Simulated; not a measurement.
# Sc/GaN/Zr: the effect of an inserted layer, part 2 of 6

The clean Sc/GaN/Zr junction against two with a changed interface. The lower electrode is Sc hcp(0001), the upper one Zr hcp(0001); the barrier is GaN zinc blende(111) (whole bilayers). In the first transport cell, after relaxation, the nearest pair of electrode and barrier is Sc–N at 2.04 Å, along the normal, at the lower face and Zr–Ga at 3.14 Å, at a slant, at the upper one. Added layers are forced onto the same net, whatever their own spacing. All share a net of side 3.32 Å, which strains the lower electrode by +0.0 %, the upper one by +2.8 % and the barrier by +3.2 %, against typed lattice constants near PBE's. The first steps treat the bulk electrodes alone.

PBE DFT, plane waves, PAW files (the session's first sound run).

So far. Step 3 (Layer spacing of the electrode, electrode Zr hcp(0001)): Little changed from the start: no atom moved by 0.005 Å and no cell edge by 0.1 %.

**4. Relaxing the interfaces, 14 atoms**

System of this step: Sc/GaN/Zr. The cell holds 14 atoms: 4 Sc, 3 N, 3 Ga and 4 Zr. Its edges and angles: a = 3.320 Å, b = 3.320 Å, c = 41.916 Å, α = 90.0°, β = 90.0°, γ = 120.0°. Vacuum lies along c.

The starting distances are typed guesses, too rough for a quantity that is exponential in distance. A short slab in vacuum serves: only the barrier and the layers next to it are taken over, and later cells can add or drop layers in the barrier's middle. The dipole correction removes the field that unlike faces would set up across the vacuum.

Input file input.yaml:

```yaml
crystal:
  lattice:
    - [3.32, 0.0, 0.0]
    - [-1.66, 2.8752043406, 0.0]
    - [0.0, 0.0, 41.9160643887]
  atoms:
    - { symbol: Sc, position: [0.0, 0.0, 0.1908576131] }
    - { symbol: Sc, position: [0.33333333, 0.66666667, 0.2524091933] }
    - { symbol: Sc, position: [0.0, 0.0, 0.3139607736] }
    - { symbol: Sc, position: [0.33333333, 0.66666667, 0.3755123538] }
    - { symbol: "N", position: [0.33333333, 0.66666667, 0.4342010698] }
    - { symbol: Ga, position: [0.66666667, 0.33333333, 0.4495189814] }
    - { symbol: "N", position: [0.66666667, 0.33333333, 0.4954727163] }
    - { symbol: Ga, position: [0.0, 0.0, 0.5107906279] }
    - { symbol: "N", position: [0.0, 0.0, 0.5567443627] }
    - { symbol: Ga, position: [0.33333333, 0.66666667, 0.5720622743] }
    - { symbol: Zr, position: [0.66666667, 0.33333333, 0.6277383931] }
    - { symbol: Zr, position: [0.33333333, 0.66666667, 0.688206391] }
    - { symbol: Zr, position: [0.66666667, 0.33333333, 0.7486743889] }
    - { symbol: Zr, position: [0.33333333, 0.66666667, 0.8091423869] }
kpoints:
  mp_grid: { grid: [8, 8, 1] }
scf:
  occupations: { method: fermi_dirac, width: 0.1 }
  max_iter: 150
hamiltonian:
  xc: pbe
efield:
  axis: 3
  dipole_correction: true
relax:
  f_tol: 0.04
  max_steps: 60
output:
  forces: true
```

On the command line:

```console
$ dft run input.yaml --threads 4 --pin off --max-ram 12288MiB --backend cpu --events-out ev --progress --plain --runs-dir out
```

Numbers of over 12 decimals in the logs are rounded to 6 here.

The log of the run:

```text
[...]
Crystal: 14 atoms, lattice volume = 400.117 Å³
Basis set: ecut = 420 eV, 7953 PW (Γ), exchange–correlation on 48×48×576 points (8 copies of the dense FFT grid, shifted against one another)
Bands: 88, of which v1, the nominal top of the filled ones, is band 73 counted from 1 (72 counted from 0)
Symmetry: 6 space group operations
[...]
k-points: 10 of 64 (time reversal used)
[...]
SCF iter   1: F=—  HF=-37779.789803 eV  |F-HF|=—  |Δ(HF+E_count)|=         —  Δρ=8.93e-3  dr2=5.53e1  ethr=1.77e-3  p=-0.038 e·Å  D=-1.73e-2 V/Å  ΔV_dip=0.72 eV  dr2_dipole=7.74e1  V_vac-E_F(+/−)=4.08/3.35 eV  ⟨swp⟩=9.1  Hψ=4087  notcnv=0
efield: sawtooth ramp at fractional position 0.9500 (placed from the atoms, in the widest stretch of the axis that holds none; the zero of the levels goes with the place), width 0.1000; the density the first Hamiltonian is built on has a dipole p = -0.038 e·Å; the dipole correction subtracts the counter field D = -1.73e-2 V/Å, which shifts the + side's vacuum level by +0.72 eV against the − side's; the planar-averaged density in the ramp window peaks in size at 1.0e-4 e/Å³
[...]
SCF iter   2: F=—  HF=-37779.641550 eV  |F-HF|=—  |Δ(HF+E_count)|=   1.48e-1  Δρ=1.68e-3  dr2=1.26e-1  ethr=1.77e-3  p=-0.027 e·Å  D=-1.24e-2 V/Å  ΔV_dip=0.52 eV  dr2_dipole=1.20e-1  V_vac-E_F(+/−)=4.07/3.55 eV  ⟨swp⟩=2.1  Hψ=1031  notcnv=0
[...]
SCF iter   6: F=-37779.641712 eV  HF=-37779.641721 eV  |F-HF|=8.96e-6  |Δ(HF+E_count)|=   3.07e-5  Δρ=3.36e-5  dr2=1.41e-5  ethr=2.74e-8  p=-0.027 e·Å  D=-1.20e-2 V/Å  ΔV_dip=0.50 eV  dr2_dipole=1.52e-6  V_vac-E_F(+/−)=4.11/3.61 eV  ⟨swp⟩=3.9  Hψ=3340  notcnv=0
WARN: efield: at this solve's end the planar-averaged density reaches 4.16e-5 e/Å³ inside the ramp window [0.9261, 0.0739] (bound 1e-5 e/Å³); the window's nearer edge stands 4.90 Å from this solve's nearest atom along the axis. Its work functions, free energy, forces, stress, dipole, levels and responses can be off, and this figure does not tell by how much. A short vacuum, a low `basis.ecutwfc` or `basis.ecutrho_ratio` and negative occupations (`scf.occupations.method`) can put density there. See the manual's quickstart, § The vacuum guard
SCF 1 converged in 6 iterations: F = -37779.641712 eV  dr2 = 1.41e-5
[...]
relax step   1: F+E_penalty+E_count = -37779.64171157 eV  Δ(F+E_penalty+E_count) = +0.000e0 eV  max|allowed force component| = 1.914e0 eV/Å  Δτ_max = 0.0000 Å  (6 SCF iters, dr2 threshold 4.00e-5 eV, accepted)
[...]
SCF iter   1: F=—  HF=-37780.487665 eV  |F-HF|=—  |Δ(HF+E_count)|=         —  Δρ=1.17e-2  dr2=1.00e1  ethr=3.10e-3  p=-0.027 e·Å  D=-1.20e-2 V/Å  ΔV_dip=0.50 eV  dr2_dipole=4.93e0  V_vac-E_F(+/−)=4.08/3.57 eV  ⟨swp⟩=5.0  Hψ=2065  notcnv=0
efield: sawtooth ramp at fractional position 0.9500 (handed on by an earlier solve), width 0.1000; the density the first Hamiltonian is built on has a dipole p = -0.027 e·Å; the dipole correction subtracts the counter field D = -1.20e-2 V/Å, which shifts the + side's vacuum level by +0.50 eV against the − side's; the planar-averaged density in the ramp window peaks in size at 4.0e-5 e/Å³
[...]
SCF iter   2: F=—  HF=-37780.358069 eV  |F-HF|=—  |Δ(HF+E_count)|=   1.30e-1  Δρ=5.54e-3  dr2=4.79e-1  ethr=3.10e-3  p=-0.025 e·Å  D=-1.11e-2 V/Å  ΔV_dip=0.47 eV  dr2_dipole=1.42e-2  V_vac-E_F(+/−)=4.04/3.57 eV  ⟨swp⟩=3.8  Hψ=1552  notcnv=0
[...]
SCF iter   7: F=-37780.260888 eV  HF=-37780.260920 eV  |F-HF|=3.12e-5  |Δ(HF+E_count)|=   1.21e-5  Δρ=6.75e-5  dr2=4.63e-5  ethr=6.85e-8  p=-0.026 e·Å  D=-1.17e-2 V/Å  ΔV_dip=0.49 eV  dr2_dipole=2.68e-6  V_vac-E_F(+/−)=4.09/3.60 eV  ⟨swp⟩=3.4  Hψ=3251  notcnv=0
[...]
SCF 2 converged in 7 iterations: F = -37780.260888 eV  dr2 = 4.63e-5
[...]
relax step   2: F+E_penalty+E_count = -37780.26088847 eV  Δ(F+E_penalty+E_count) = -6.192e-1 eV  max|allowed force component| = 8.106e-1 eV/Å  Δτ_max = 0.1949 Å  (7 SCF iters, dr2 threshold 1.00e-4 eV, accepted)
SCF iter   1: F=—  HF=-37780.623925 eV  |F-HF|=—  |Δ(HF+E_count)|=         —  Δρ=1.55e-2  dr2=1.21e1  ethr=3.10e-3  p=-0.026 e·Å  D=-1.17e-2 V/Å  ΔV_dip=0.49 eV  dr2_dipole=1.27e0  V_vac-E_F(+/−)=4.11/3.62 eV  ⟨swp⟩=5.2  Hψ=2290  notcnv=0
[...]
SCF iter   8: F=-37780.341666 eV  HF=-37780.341679 eV  |F-HF|=1.34e-5  |Δ(HF+E_count)|=   2.25e-6  Δρ=3.06e-5  dr2=1.68e-5  ethr=2.81e-8  p=-0.026 e·Å  D=-1.18e-2 V/Å  ΔV_dip=0.49 eV  dr2_dipole=4.07e-6  V_vac-E_F(+/−)=4.07/3.58 eV  ⟨swp⟩=4.4  Hψ=2748  notcnv=0
[...]
SCF 3 converged in 8 iterations: F = -37780.341666 eV  dr2 = 1.68e-5
relax step   3: F+E_penalty+E_count = -37780.34166574 eV  Δ(F+E_penalty+E_count) = -8.078e-2 eV  max|allowed force component| = 1.107e0 eV/Å  Δτ_max = 0.1965 Å  (8 SCF iters, dr2 threshold 4.11e-5 eV, accepted)
[...]
relax step   4: F+E_penalty+E_count = -37780.38811496 eV  Δ(F+E_penalty+E_count) = -4.645e-2 eV  max|allowed force component| = 1.903e-1 eV/Å  Δτ_max = 0.0585 Å  (6 SCF iters, dr2 threshold 1.00e-4 eV, accepted)
[...]
relax step   5: F+E_penalty+E_count = -37780.39133645 eV  Δ(F+E_penalty+E_count) = -3.221e-3 eV  max|allowed force component| = 3.010e-2 eV/Å  Δτ_max = 0.0209 Å  (7 SCF iters, dr2 threshold 2.26e-6 eV, accepted)
[...]
SCF iter   3: F=-37780.391337 eV  HF=-37780.391337 eV  |F-HF|=6.94e-8  |Δ(HF+E_count)|=   2.23e-8  Δρ=2.39e-6  dr2=7.92e-8  ethr=6.85e-11  p=-0.026 e·Å  D=-1.17e-2 V/Å  ΔV_dip=0.49 eV  dr2_dipole=5.90e-10  V_vac-E_F(+/−)=4.08/3.59 eV  ⟨swp⟩=3.7  Hψ=3189  notcnv=0
[...]
SCF 6 converged in 3 iterations: F = -37780.391337 eV  dr2 = 7.92e-8
relax step   6: F+E_penalty+E_count = -37780.39133667 eV  Δ(F+E_penalty+E_count) = -2.165e-7 eV  max|allowed force component| = 3.016e-2 eV/Å  Δτ_max = 0.0000 Å  (3 SCF iters, accepted)
SCF converged after 3 iterations
Free energy (F): -37780.391337 eV
[...]
Internal energy: -37779.935918 eV  (E = F + TS)
E sigma→0 (E₀):  -37780.163627 eV
Entropy (-TS):   -0.455419 eV (-32.530 meV/atom)
Fermi energy:    6.164377 eV
Dipole field:    D = -0.011698 V/Å  (p = -0.025866 e·Å, saw-weighted, corrected)
Work function:   Φ+ = 4.0800 eV   Φ− = 3.5899 eV
Levels:          The Fermi level and band energies are counted from a zero that moves with the ramp; work functions are not
Vacuum region:   at the solve's end the planar-averaged density reaches 3.14e-5 e/Å³ inside the ramp window [0.9261, 0.0739] (bound 1e-5 e/Å³)
[...]
--- Forces (eV/Å), atoms counted from 1 ---
  atom   1  Sc     0.00000000     0.00000000    -0.00130026
  atom   2  Sc     0.00000000    -0.00000000    -0.00283755
  atom   3  Sc     0.00000000     0.00000000     0.00852652
  atom   4  Sc     0.00000000    -0.00000000    -0.02139543
  atom   5  N      0.00000000     0.00000000     0.01780304
  atom   6  Ga     0.00000000    -0.00000000    -0.00334255
  atom   7  N      0.00000000     0.00000000    -0.02345529
  atom   8  Ga     0.00000000    -0.00000000     0.03016428
  atom   9  N      0.00000000    -0.00000000     0.01492881
  atom  10  Ga     0.00000000    -0.00000000    -0.02099594
  atom  11  Zr     0.00000000    -0.00000000     0.00027871
  atom  12  Zr     0.00000000     0.00000000     0.00272819
  atom  13  Zr     0.00000000    -0.00000000    -0.00091014
  atom  14  Zr     0.00000000     0.00000000    -0.00015530
  max |Σ_I F_I| component: 3.71e-5 eV/Å
--- Relaxed structure (6 steps of the walk, 6 accepted, 0 SCFs on fresh bases) ---
  F+E_penalty+E_count = -37780.39133667 eV   max|allowed force component| = 3.016e-2 eV/Å
  atoms:
    - { symbol: Sc, position: [7.113772537509476e-18, -1.8403736777891416e-17, 0.197342] }
    - { symbol: Sc, position: [0.333333, 0.666667, 0.257113] }
    - { symbol: Sc, position: [9.458570690692983e-18, -1.9341656039164814e-17, 0.318707] }
    - { symbol: Sc, position: [0.333333, 0.666667, 0.380645] }
    - { symbol: N, position: [0.333333, 0.666667, 0.429249] }
    - { symbol: Ga, position: [0.666667, 0.333333, 0.444473] }
    - { symbol: N, position: [0.666667, 0.333333, 0.491063] }
    - { symbol: Ga, position: [2.1804154795489877e-17, -2.427988968108357e-17, 0.506384] }
    - { symbol: N, position: [2.0839147492977205e-17, -2.3893886760078504e-17, 0.553053] }
    - { symbol: Ga, position: [0.333333, 0.666667, 0.570444] }
    - { symbol: Zr, position: [0.666667, 0.333333, 0.629638] }
    - { symbol: Zr, position: [0.333333, 0.666667, 0.688189] }
    - { symbol: Zr, position: [0.666667, 0.333333, 0.751115] }
    - { symbol: Zr, position: [0.333333, 0.666667, 0.807876] }
```

The job ended after 40 s (4 threads of Arm Neoverse V2, shared host; peak memory 1.1 GiB).

Step by step:

```
step  energy less that of the first step (eV)  largest force component (eV/Å)
   1                                   0.0000                          1.9140
   2                                  -0.6192                          0.8106
   3                                  -0.7000                          1.1067
   4                                  -0.7464                          0.1903
   5                                  -0.7496                          0.0301
   6                                  -0.7496                          0.0302
```

The run keeps the 6 symmetry operations that it works with, so distortions that break them were not tested.

The atoms that moved most (Å):

```
atom     dx     dy      dz  length
 Sc1  0.000  0.000   0.272   0.272
 Sc4  0.000  0.000   0.215   0.215
 Ga6  0.000  0.000  -0.212   0.212
  N5  0.000  0.000  -0.208   0.208
 Sc3  0.000  0.000   0.199   0.199
 Sc2  0.000  0.000   0.197   0.197
  N7  0.000  0.000  -0.185   0.185
 Ga8  0.000  0.000  -0.185   0.185
```

This step gave:

* free energy: -37780.3913 eV
* Fermi energy: 6.164 eV

The largest force component on a free atom ends at 0.030 eV/Å. At one or more of this run's solves the program warned of density in the dipole ramp over its bound, where dipole, forces and levels can be off.

[end of part 2 of 6]

[Logs are printed without paths, hosts, clocks, repeated set-up lines and the standing remarks that a program may print on its own settings, such as how far it seeks lower states.]

[Hosts, paths, dates, database ids (printed as entryN), source tags and the programs' standing remarks are cut or masked in the printed files.]
